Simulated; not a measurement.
## Simulated STM of Hf(0001)-(√3×√3)R30°-La surface alloy

Wanted: filled- and empty-state images of Hf(0001)-(√3×√3)R30°-La surface alloy.

Main program and level: unnamed code; plane-wave DFT, PBEsol, built-in PAW, in the first sound run; inputs show where later runs differ.

**1. The structure**

The cell holds 12 atoms: 11 Hf and 1 La. Cell: a = 5.543 Å, b = 5.543 Å, c = 25.406 Å, α = 90.0°, β = 90.0°, γ = 60.0°. Vacuum lies along c.

**2. Relaxation**

The structure is relaxed first, because levels and dipoles at a surface follow the positions of the outer atoms.

Input file input.yaml:

```yaml
crystal:
  lattice:
    - [5.5425625842, 0.0, 0.0]
    - [2.7712812921, 4.8, 0.0]
    - [0.0, 0.0, 25.4056]
  atoms:
    - { symbol: Hf, position: [0.0, 0.33333333, 0.3345719054] }
    - { symbol: Hf, position: [0.33333333, 0.66666667, 0.3345719054] }
    - { symbol: Hf, position: [0.66666667, 0.0, 0.3345719054] }
    - { symbol: Hf, position: [0.0, 0.0, 0.4342034827] }
    - { symbol: Hf, position: [0.33333333, 0.33333333, 0.4342034827] }
    - { symbol: Hf, position: [0.66666667, 0.66666667, 0.4342034827] }
    - { symbol: Hf, position: [0.0, 0.33333333, 0.53383506] }
    - { symbol: Hf, position: [0.33333333, 0.66666667, 0.53383506] }
    - { symbol: Hf, position: [0.66666667, 0.0, 0.53383506] }
    - { symbol: Hf, position: [0.0, 0.0, 0.6334666373] }
    - { symbol: Hf, position: [0.33333333, 0.33333333, 0.6334666373] }
    - { symbol: La, position: [0.66666667, 0.66666667, 0.6654280946] }
kpoints:
  mp_grid: { grid: [6, 6, 1] }
hamiltonian:
  xc: pbesol
scf:
  occupations: { method: fermi_dirac, width: 0.1 }
  convergence: { dr2_threshold: 1.0e-08 }
efield:
  axis: 3
  dipole_correction: true
  ramp_position: 0.97
  ramp_width: 0.06
relax:
  f_tol: 0.015
  max_steps: 90
  constraints: [{ sites: [0, 1, 2, 3, 4, 5] }]
output:
  write_potential: true
  write_density: true
  volumetric_format: npy
```

On the command line:

```bash
dft run input.yaml --threads 4 --pin off --max-ram 6144MiB --backend cpu --events-out ev --progress --plain --runs-dir out
```

Numbers of over 12 decimals in the logs are rounded to 6 here.

Output:

```text
Engine: dft, aarch64-unknown-linux-gnu
Pseudopotentials: kind: paw
Pseudopotential: Hf, paw, valence charge 26, recommended cutoff 420 eV (normal), Hf.paw
Pseudopotential: La, paw, valence charge 11, recommended cutoff 420 eV (normal), La.paw
Functional definition: PBEsol
  exchange = pbesol_x
  correlation = pbesol_c
Crystal: 12 atoms, lattice volume = 675.898 Å³
Basis set: ecut = 420 eV, 13237 PW (Γ), exchange–correlation on 80×80×360 points (8 copies of the dense FFT grid, shifted against one another)
Bands: 179, of which v1, the nominal top of the filled ones, is band 149 counted from 1 (148 counted from 0)
Symmetry: 6 space group operations
Space group: P31m (ITA 157), of the structure as read, at distance tolerance 8.8e-5 Å
k-points: 7 of 36 (time reversal used)
Non-local potential: Hf, projectors of the file, l = 0: 3, l = 1: 2, l = 2: 2, l = 3: 3
Non-local potential: La, projectors of the file, l = 0: 3, l = 1: 2, l = 2: 2, l = 3: 3
PAW form: soft (Blöchl's): semilocal exchange-correlation on the pseudo side does not see the compensation charge
PAW frozen core: Hf, regenerated for the run's functional, and the local potential with it (the file was generated under x = pbe(κ = 0.804, μ = 0.219515), c = pbe(β = 0.066725))
PAW frozen core: La, regenerated for the run's functional, and the local potential with it (the file was generated under x = pbe(κ = 0.804, μ = 0.219515), c = pbe(β = 0.066725))
PAW one-centre angular grid: Hf, 590 points (default); XC on 64 Gauss nodes
PAW one-centre angular grid: La, 590 points (default); XC on 64 Gauss nodes
Initial density: superposition of atomic densities (neutral atoms: chi_scale 0, normalization atom), corrected by the library's trained network
Initial wavefunctions: pseudopotential atomic-orbital guess
Functional: x = pbesol(κ = 0.804, μ = 0.123457), c = pbesol(β = 0.046)
SCF iter   1: F=—  HF=-177734.080776 eV  |F-HF|=—  |Δ(HF+E_count)|=         —  Δρ=8.77e-3  dr2=2.53e1  ethr=1.77e-3  p=0.054 e·Å  D=1.45e-2 V/Å  ΔV_dip=-0.37 eV  dr2_dipole=1.09e1  V_vac-E_F(+/−)=4.08/4.45 eV  ⟨swp⟩=6.3  Hψ=4547  notcnv=0
efield: sawtooth ramp at fractional position 0.9700 (set: `efield.ramp_position`, or a place that a band, a saddle search or an elastic batch's reference lends), width 0.0600; the density the first Hamiltonian is built on has a dipole p = 0.054 e·Å; the dipole correction subtracts the counter field D = 1.45e-2 V/Å, which shifts the + side's vacuum level by -0.37 eV against the − side's; the planar-averaged density in the ramp window peaks in size at 4.8e-5 e/Å³
preconditioner: auto → LDOS  [metal: Δε(μ)=0.046 eV  Ē_g=16.534 eV  σ=0.100 eV  W_gap=0.11  n_scr=150 (ndim 8)  ℏωp=23.7 eV  f_vac=0.533  D(μ)=17.21/eV (n_scr^D=94)  β→1.0]
SCF iter   2: F=—  HF=-177733.649498 eV  |F-HF|=—  |Δ(HF+E_count)|=   4.31e-1  Δρ=2.68e-3  dr2=2.03e-1  ethr=1.77e-3  p=0.147 e·Å  D=3.94e-2 V/Å  ΔV_dip=-1.00 eV  dr2_dipole=6.34e-3  V_vac-E_F(+/−)=3.42/4.43 eV  ⟨swp⟩=2.7  Hψ=1606  notcnv=1
SCF iter   3: F=—  HF=-177733.645022 eV  |F-HF|=—  |Δ(HF+E_count)|=   4.48e-3  Δρ=1.59e-3  dr2=5.33e-2  ethr=6.83e-5  p=0.153 e·Å  D=4.10e-2 V/Å  ΔV_dip=-1.04 eV  dr2_dipole=2.77e-4  V_vac-E_F(+/−)=3.42/4.46 eV  ⟨swp⟩=2.1  Hψ=2423  notcnv=0
SCF iter   4: F=—  HF=-177733.638053 eV  |F-HF|=—  |Δ(HF+E_count)|=   6.97e-3  Δρ=3.13e-4  dr2=4.55e-3  ethr=1.80e-5  p=0.155 e·Å  D=4.15e-2 V/Å  ΔV_dip=-1.06 eV  dr2_dipole=1.19e-5  V_vac-E_F(+/−)=3.39/4.45 eV  ⟨swp⟩=2.0  Hψ=2236  notcnv=0
SCF iter   5: F=—  HF=-177733.638002 eV  |F-HF|=—  |Δ(HF+E_count)|=   5.14e-5  Δρ=1.33e-4  dr2=2.13e-4  ethr=1.53e-6  p=0.157 e·Å  D=4.20e-2 V/Å  ΔV_dip=-1.07 eV  dr2_dipole=2.33e-5  V_vac-E_F(+/−)=3.38/4.44 eV  ⟨swp⟩=2.1  Hψ=1806  notcnv=0
SCF iter   6: F=—  HF=-177733.637972 eV  |F-HF|=—  |Δ(HF+E_count)|=   2.91e-5  Δρ=6.10e-5  dr2=7.51e-5  ethr=7.16e-8  p=0.158 e·Å  D=4.23e-2 V/Å  ΔV_dip=-1.07 eV  dr2_dipole=5.48e-8  V_vac-E_F(+/−)=3.37/4.44 eV  ⟨swp⟩=2.0  Hψ=2320  notcnv=0
SCF iter   7: F=—  HF=-177733.638016 eV  |F-HF|=—  |Δ(HF+E_count)|=   4.33e-5  Δρ=2.10e-5  dr2=9.18e-6  ethr=2.53e-8  p=0.159 e·Å  D=4.25e-2 V/Å  ΔV_dip=-1.08 eV  dr2_dipole=1.73e-6  V_vac-E_F(+/−)=3.36/4.44 eV  ⟨swp⟩=2.0  Hψ=2160  notcnv=0
SCF iter   8: F=—  HF=-177733.638159 eV  |F-HF|=—  |Δ(HF+E_count)|=   1.44e-4  Δρ=9.14e-6  dr2=2.30e-6  ethr=3.09e-9  p=0.159 e·Å  D=4.26e-2 V/Å  ΔV_dip=-1.08 eV  dr2_dipole=2.09e-7  V_vac-E_F(+/−)=3.36/4.44 eV  ⟨swp⟩=2.3  Hψ=2321  notcnv=0
SCF iter   9: F=—  HF=-177733.638159 eV  |F-HF|=—  |Δ(HF+E_count)|=   3.62e-8  Δρ=3.30e-6  dr2=1.17e-7  ethr=7.74e-10  p=0.159 e·Å  D=4.26e-2 V/Å  ΔV_dip=-1.08 eV  dr2_dipole=6.74e-9  V_vac-E_F(+/−)=3.36/4.44 eV  ⟨swp⟩=2.3  Hψ=2284  notcnv=0
SCF iter  10: F=—  HF=-177733.638159 eV  |F-HF|=—  |Δ(HF+E_count)|=   1.08e-7  Δρ=1.47e-6  dr2=2.24e-8  ethr=3.93e-11  p=0.159 e·Å  D=4.26e-2 V/Å  ΔV_dip=-1.08 eV  dr2_dipole=1.30e-10  V_vac-E_F(+/−)=3.36/4.44 eV  ⟨swp⟩=3.0  Hψ=2494  notcnv=0
SCF iter  11: F=-177733.638159 eV  HF=-177733.638159 eV  |F-HF|=9.60e-10  |Δ(HF+E_count)|=   6.23e-8  Δρ=4.89e-7  dr2=3.86e-9  ethr=3.37e-12  p=0.159 e·Å  D=4.26e-2 V/Å  ΔV_dip=-1.08 eV  dr2_dipole=6.58e-10  V_vac-E_F(+/−)=3.36/4.44 eV  ⟨swp⟩=10.3  Hψ=10015  notcnv=0
SCF 1 converged in 11 iterations: F = -177733.638159 eV  dr2 = 3.86e-9
  greatest PAW one-centre occupation: 0.998 electrons in one spin orbital (limit 2), on the Hf atom at site 2 (counted from 0), in its partial waves of l = 3
relax step   1: F+E_penalty+E_count = -177733.63815940 eV  Δ(F+E_penalty+E_count) = +0.000e0 eV  max|allowed force component| = 1.023e0 eV/Å  Δτ_max = 0.0000 Å  (11 SCF iters, accepted)
Initial density: handed on by an earlier stage of this run
Initial wavefunctions: those handed on with the density
iter 1 solved again at ethr=9.28e-4 eV; its pass at ethr=3.10e-3 eV (dr2=2.76e0 eV) is discarded
SCF iter   1: F=—  HF=-177734.133608 eV  |F-HF|=—  |Δ(HF+E_count)|=         —  Δρ=6.81e-3  dr2=3.17e0  ethr=9.28e-4  p=0.159 e·Å  D=4.26e-2 V/Å  ΔV_dip=-1.08 eV  dr2_dipole=3.14e-2  V_vac-E_F(+/−)=3.37/4.46 eV  ⟨swp⟩=1.0  Hψ=3720  notcnv=0
efield: sawtooth ramp at fractional position 0.9700 (set: `efield.ramp_position`, or a place that a band, a saddle search or an elastic batch's reference lends), width 0.0600; the density the first Hamiltonian is built on has a dipole p = 0.159 e·Å; the dipole correction subtracts the counter field D = 4.26e-2 V/Å, which shifts the + side's vacuum level by -1.08 eV against the − side's; the planar-averaged density in the ramp window peaks in size at 3.7e-7 e/Å³
[...]
SCF iter   8: F=—  HF=-177733.925560 eV  |F-HF|=—  |Δ(HF+E_count)|=   2.63e-7  Δρ=2.88e-6  dr2=1.49e-7  ethr=3.19e-10  p=0.178 e·Å  D=4.76e-2 V/Å  ΔV_dip=-1.21 eV  dr2_dipole=5.66e-12  V_vac-E_F(+/−)=3.25/4.46 eV  ⟨swp⟩=2.1  Hψ=2262  notcnv=0
SCF iter   9: F=-177733.925561 eV  HF=-177733.925561 eV  |F-HF|=2.17e-8  |Δ(HF+E_count)|=   5.52e-8  Δρ=1.05e-6  dr2=9.05e-9  ethr=3.37e-12  p=0.178 e·Å  D=4.76e-2 V/Å  ΔV_dip=-1.21 eV  dr2_dipole=2.61e-11  V_vac-E_F(+/−)=3.25/4.46 eV  ⟨swp⟩=9.6  Hψ=11825  notcnv=0
SCF 3 converged in 9 iterations: F = -177733.925561 eV  dr2 = 9.05e-9
relax step   3: F+E_penalty+E_count = -177733.92556052 eV  Δ(F+E_penalty+E_count) = -4.763e-2 eV  max|allowed force component| = 5.798e-2 eV/Å  Δτ_max = 0.1522 Å  (9 SCF iters, accepted)
SCF iter   1: F=—  HF=-177733.927734 eV  |F-HF|=—  |Δ(HF+E_count)|=         —  Δρ=4.85e-4  dr2=1.83e-2  ethr=3.22e-5  p=0.178 e·Å  D=4.76e-2 V/Å  ΔV_dip=-1.21 eV  dr2_dipole=2.67e-3  V_vac-E_F(+/−)=3.25/4.46 eV  ⟨swp⟩=2.0  Hψ=1848  notcnv=0
efield: sawtooth ramp at fractional position 0.9700 (set: `efield.ramp_position`, or a place that a band, a saddle search or an elastic batch's reference lends), width 0.0600; the density the first Hamiltonian is built on has a dipole p = 0.178 e·Å; the dipole correction subtracts the counter field D = 4.76e-2 V/Å, which shifts the + side's vacuum level by -1.21 eV against the − side's; the planar-averaged density in the ramp window peaks in size at 3.9e-7 e/Å³
preconditioner: auto → LDOS  [metal: Δε(μ)=0.024 eV  Ē_g=16.393 eV  σ=0.100 eV  W_gap=0.06  n_scr=150 (ndim 8)  ℏωp=23.7 eV  f_vac=0.543  D(μ)=15.25/eV (n_scr^D=94)  β→1.0]
SCF iter   2: F=—  HF=-177733.926794 eV  |F-HF|=—  |Δ(HF+E_count)|=   9.40e-4  Δρ=2.35e-4  dr2=1.15e-3  ethr=6.15e-6  p=0.179 e·Å  D=4.79e-2 V/Å  ΔV_dip=-1.22 eV  dr2_dipole=2.08e-5  V_vac-E_F(+/−)=3.25/4.46 eV  ⟨swp⟩=2.0  Hψ=1579  notcnv=0
SCF iter   3: F=—  HF=-177733.926700 eV  |F-HF|=—  |Δ(HF+E_count)|=   9.46e-5  Δρ=1.22e-4  dr2=2.26e-4  ethr=3.86e-7  p=0.179 e·Å  D=4.79e-2 V/Å  ΔV_dip=-1.22 eV  dr2_dipole=8.01e-7  V_vac-E_F(+/−)=3.25/4.46 eV  ⟨swp⟩=2.0  Hψ=2182  notcnv=0
SCF iter   4: F=—  HF=-177733.926657 eV  |F-HF|=—  |Δ(HF+E_count)|=   4.25e-5  Δρ=1.97e-5  dr2=8.30e-6  ethr=7.60e-8  p=0.179 e·Å  D=4.79e-2 V/Å  ΔV_dip=-1.22 eV  dr2_dipole=7.27e-8  V_vac-E_F(+/−)=3.25/4.46 eV  ⟨swp⟩=2.0  Hψ=2172  notcnv=0
SCF iter   5: F=—  HF=-177733.926824 eV  |F-HF|=—  |Δ(HF+E_count)|=   1.67e-4  Δρ=7.60e-6  dr2=6.03e-7  ethr=2.79e-9  p=0.179 e·Å  D=4.80e-2 V/Å  ΔV_dip=-1.22 eV  dr2_dipole=3.02e-9  V_vac-E_F(+/−)=3.25/4.46 eV  ⟨swp⟩=2.0  Hψ=2099  notcnv=0
SCF iter   6: F=—  HF=-177733.926824 eV  |F-HF|=—  |Δ(HF+E_count)|=   1.34e-8  Δρ=2.81e-6  dr2=8.38e-8  ethr=2.03e-10  p=0.179 e·Å  D=4.80e-2 V/Å  ΔV_dip=-1.22 eV  dr2_dipole=1.21e-9  V_vac-E_F(+/−)=3.24/4.46 eV  ⟨swp⟩=3.0  Hψ=2301  notcnv=0
SCF iter   7: F=-177733.926824 eV  HF=-177733.926824 eV  |F-HF|=1.64e-8  |Δ(HF+E_count)|=   1.16e-7  Δρ=8.91e-7  dr2=7.24e-9  ethr=3.37e-12  p=0.179 e·Å  D=4.80e-2 V/Å  ΔV_dip=-1.22 eV  dr2_dipole=2.75e-9  V_vac-E_F(+/−)=3.24/4.46 eV  ⟨swp⟩=9.7  Hψ=11804  notcnv=0
SCF 4 converged in 7 iterations: F = -177733.926824 eV  dr2 = 7.24e-9
relax step   4: F+E_penalty+E_count = -177733.92682422 eV  Δ(F+E_penalty+E_count) = -1.264e-3 eV  max|allowed force component| = 8.594e-3 eV/Å  Δτ_max = 0.0117 Å  (7 SCF iters, accepted)
NSCF: frozen V_eff on 7 k-points
the band table was solved once a step of the walk had ended and its energy, with any forces and stress, was formed, with the checks that follow a solve (4416 applications of the Hamiltonian). They found nothing against the state; the energy, forces and stress were not computed again (output.eigenvalues in the input reference)
WARN: The output density's exchange-correlation potential varies sharply where the density is thin. Do not read a vacuum level from v_tot or v_xc, or from such a field of the output density. On a cell that repeats whose density bears no net charge and no dipole along the vacuum's axis use v_es (v_loc + v_h of the components); under efield.dipole_correction with no amplitude use v_es + v_field, which holds any externa [...]
SCF converged after 7 iterations
Free energy (F): -177733.926824 eV
Harris-Foulkes:  -177733.926824 eV  (|F-HF|=1.64e-8)
Internal energy: -177733.413804 eV  (E = F + TS)
E sigma→0 (E₀):  -177733.670314 eV
Entropy (-TS):   -0.513021 eV (-42.752 meV/atom)
Fermi energy:    5.608425 eV
Dipole field:    D = 0.048045 V/Å  (p = 0.179462 e·Å, saw-weighted, corrected)
Work function:   Φ+ = 3.2442 eV   Φ− = 4.4648 eV
Levels:          The Fermi level and band energies are counted from a zero that moves with the ramp; work functions are not
--- Per-component energies (eV) ---
  E_band       = -3782.503474
  E_kinetic    = 4855.303669
  E_local      = -550626.734411  (includes V_loc(G=0)·N_el)
  E_nonlocal   = -13529.266148
  E_hartree    = 271513.882053
  E_xc         = -3406.063869
  E_vxc        = -3062.616815  (∫ρ·V_xc dr)
  E_paw        = -80208.380921  (= ΣΔE_a)
  E_vpaw       = 15544.264814  (= ΣTr[D̂ρ^β])
  E_aug_tail   = -0.000015  (compensation charges beyond the density's cutoff)
  E_efield     = 0.004311  (sawtooth field / dipole correction)
  E_vefield    = 8.803696  (∫n·V_field dr)
  E_ewald      = 193653.910010
  E_core_change = 13.931517  (= ΣΔE_core)
  E_smearing   = -0.513021  (= −TS)
  E_closure    = -0.000000  (closes the sum)
  Σ components = -177733.926824   (vs F -177733.926824, Δ=0.00e0)
--- Forces (eV/Å), atoms counted from 1 ---
  atom   1  Hf    -0.01431623     0.02479643     0.88299865
  atom   2  Hf     0.02863246    -0.00000000     0.88299865
  atom   3  Hf    -0.01431623    -0.02479643     0.88299865
  atom   4  Hf    -0.00000000     0.00000000    -0.95232116
  atom   5  Hf    -0.00000000     0.00000000    -0.95232116
  atom   6  Hf    -0.00000000     0.00000000    -0.75267810
  atom   7  Hf    -0.00429717     0.00744292    -0.00126837
  atom   8  Hf     0.00859434     0.00000000    -0.00126837
  atom   9  Hf    -0.00429717    -0.00744292    -0.00126837
  atom  10  Hf    -0.00000000    -0.00000000     0.00440537
  atom  11  Hf    -0.00000000     0.00000000     0.00440537
  atom  12  La     0.00000000     0.00000000     0.00333885
  max |Σ_I F_I| component: 2.00e-5 eV/Å
--- Band table (eV; the first three rows and the last of 7) ---
  k-point 0: bands = [... 145 lower, 5.5550, 5.5851, 5.6270, 5.6744, 5.7424, 5.7424, 5.7956, 5.7956, ... 26 higher]
  k-point 1: bands = [... 145 lower, 5.3644, 5.4838, 5.5135, 5.6904, 5.7073, 5.8110, 5.9022, 5.9731, ... 26 higher]
  k-point 2: bands = [... 145 lower, 5.1692, 5.2929, 5.4681, 5.6417, 5.7544, 5.8977, 5.9527, 5.9819, ... 26 higher]
  k-point 6: bands = [... 145 lower, 4.9264, 5.4870, 5.6057, 5.6057, 5.6573, 6.1012, 6.1012, 6.2435, ... 26 higher]
--- Relaxed structure (4 steps of the walk, 4 accepted, 0 SCFs on fresh bases) ---
  F+E_penalty+E_count = -177733.92682422 eV   max|allowed force component| = 8.594e-3 eV/Å
  atoms:
    - { symbol: Hf, position: [1.6666667213005582e-9, 0.333333, 0.3345719054] }
    - { symbol: Hf, position: [0.333333, 0.666667, 0.3345719054] }
    - { symbol: Hf, position: [0.666667, 1.6666666750412651e-9, 0.3345719054] }
    - { symbol: Hf, position: [0.0, 0.0, 0.4342034827] }
    - { symbol: Hf, position: [0.333333, 0.333333, 0.4342034827] }
    - { symbol: Hf, position: [0.666667, 0.666667, 0.4342034827] }
    - { symbol: Hf, position: [-0.00973029, 0.343064, 0.533936] }
    - { symbol: Hf, position: [0.343064, 0.666667, 0.533936] }
    - { symbol: Hf, position: [0.666667, -0.00973029, 0.533936] }
    - { symbol: Hf, position: [-9.305952996881477e-19, 1.8611905993762993e-18, 0.623965] }
    - { symbol: Hf, position: [0.333333, 0.333333, 0.623965] }
    - { symbol: La, position: [0.666667, 0.666667, 0.657908] }
```

Run time: 1.8 min. Hardware: 4 threads of Arm Neoverse V2, shared host; peak memory 2.7 GiB; 6.9 min of CPU time.

Relaxation path:

| step | energy less that of the first step (eV) | largest force component (eV/Å) |
| --- | --- | --- |
| 1 | 0.0000 | 1.0232 |
| 2 | -0.2398 | 0.3152 |
| 3 | -0.2874 | 0.0580 |
| 4 | -0.2887 | 0.0086 |

Forces are held to the 6 operations that the run works with; a distortion that breaks them can't arise in this run.

The atoms that moved most (Å):

```
atom      dx      dy      dz  length
Hf11   0.000   0.000  -0.241   0.241
Hf10   0.000   0.000  -0.241   0.241
La12   0.000   0.000  -0.191   0.191
 Hf9  -0.027  -0.047   0.003   0.054
 Hf8   0.054   0.000   0.003   0.054
 Hf7  -0.027   0.047   0.003   0.054
```

Final coordinates:

```cif
data_structure
_symmetry_space_group_name_H-M 'P 1'
_symmetry_Int_Tables_number 1
_cell_length_a 5.5426
_cell_length_b 5.5426
_cell_length_c 25.4056
_cell_angle_alpha 90.000
_cell_angle_beta 90.000
_cell_angle_gamma 60.000
_cell_volume 675.90
loop_
_atom_site_label
_atom_site_type_symbol
_atom_site_fract_x
_atom_site_fract_y
_atom_site_fract_z
_atom_site_occupancy
Hf1 Hf 0.00000 0.33333 0.33457 1
Hf2 Hf 0.33333 0.66667 0.33457 1
Hf3 Hf 0.66667 0.00000 0.33457 1
Hf4 Hf 0.00000 0.00000 0.43420 1
Hf5 Hf 0.33333 0.33333 0.43420 1
Hf6 Hf 0.66667 0.66667 0.43420 1
Hf7 Hf 0.99027 0.34306 0.53394 1
Hf8 Hf 0.34306 0.66667 0.53394 1
Hf9 Hf 0.66667 0.99027 0.53394 1
Hf10 Hf 0.00000 0.00000 0.62396 1
Hf11 Hf 0.33333 0.33333 0.62396 1
La12 La 0.66667 0.66667 0.65791 1
```

This step gave:

* energy at zero smearing: -177733.6703 eV
* work function, upper face: 3.244 eV
* work function, lower face: 4.465 eV
* dipole along the normal: 0.1795 e·Å
* step between the vacuum levels: -1.221 eV

The relaxation took 4 steps and lowered the energy by 0.29 eV; the largest force on the free atoms ends at 0.0086 eV/Å.

The work function of the upper face is 3.24 eV.

(Continued in part 2 of 3.)

[Logs are printed without paths, hosts, clocks, repeated set-up lines and the standing remarks that a program may print on its own settings, such as how far it seeks lower states.]

[Hosts, paths, dates, database ids (printed as entryN), source tags and the programs' standing remarks are cut or masked in the printed files.]
